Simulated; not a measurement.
# Calculated records

```json
{"subject": "RbNbS3 (model cell, started as cubic perovskite with Nb in the octahedra): from the cell to its phonons", "lattice_ang": [[4.9017, 0.0, 0.0], [0.0, 4.9017, 0.0], [0.0, 0.0, 4.9017]], "atoms": [["Rb", 1.0, 1.0, 1.0], ["Nb", 0.5, 0.5, 0.5], ["S", 0.5, 0.5, 1.0], ["S", 0.5, 1.0, 0.5], ["S", 0.0, 0.5, 0.5]], "method": "DFT PBE, scalar-relativistic, plane waves, PAW; PAW set soft_1", "program": "unnamed code", "settings_of_one_run": "cutoff 420 eV, 8×8×8 k-mesh, 2×2×2 q-mesh, Methfessel-Paxton occupations, smearing width 0.2 eV, PAW set soft 1", "cost": "4 runs, 5.2 min in all on 4 threads of Arm Neoverse V2, shared host (the runs of this entry)", "notes": "The structure was built from a prototype and need not be the compound’s stable phase. The program’s warnings: eigensolver not converged and vibrations at or below zero. With no gap, or one that is small against the smearing, the frequencies hang on the k mesh and the smearing, most of all near Kohn anomalies. A phonon run warned that its eigensolver left some bands unconverged in a pass. The starting cell was built on a prototype and not taken from a measurement, so the phase need not exist. These are harmonic frequencies at zero temperature: anharmonic shifts, linewidths and thermal expansion are left out.", "results": {"space_group_after_relaxation_within_0p01_a": "Pm-3m", "volume_per_atom": "23.6 Å³", "electronic_character": "no gap on this mesh", "highest_optical_mode_at_the_zone_centre_no_lo_to_term": "285 cm⁻¹", "lowest_optical_zone_centre_mode": "-58.9 cm⁻¹", "lowest_mode_on_the_q_mesh_acoustic_modes_at_gamma_apart": "-238 cm⁻¹", "highest_frequency_on_the_path_or_at_a_solved_wavevector": "440 cm⁻¹", "imaginary_modes_on_the_2x2x2_q_mesh": "yes"}}
```

[Logs are printed without paths, hosts, clocks, repeated set-up lines and the standing remarks that a program may print on its own settings, such as how far it seeks lower states.]

[Hosts, paths, dates, database ids (printed as entryN), source tags and the programs' standing remarks are cut or masked in the printed files.]
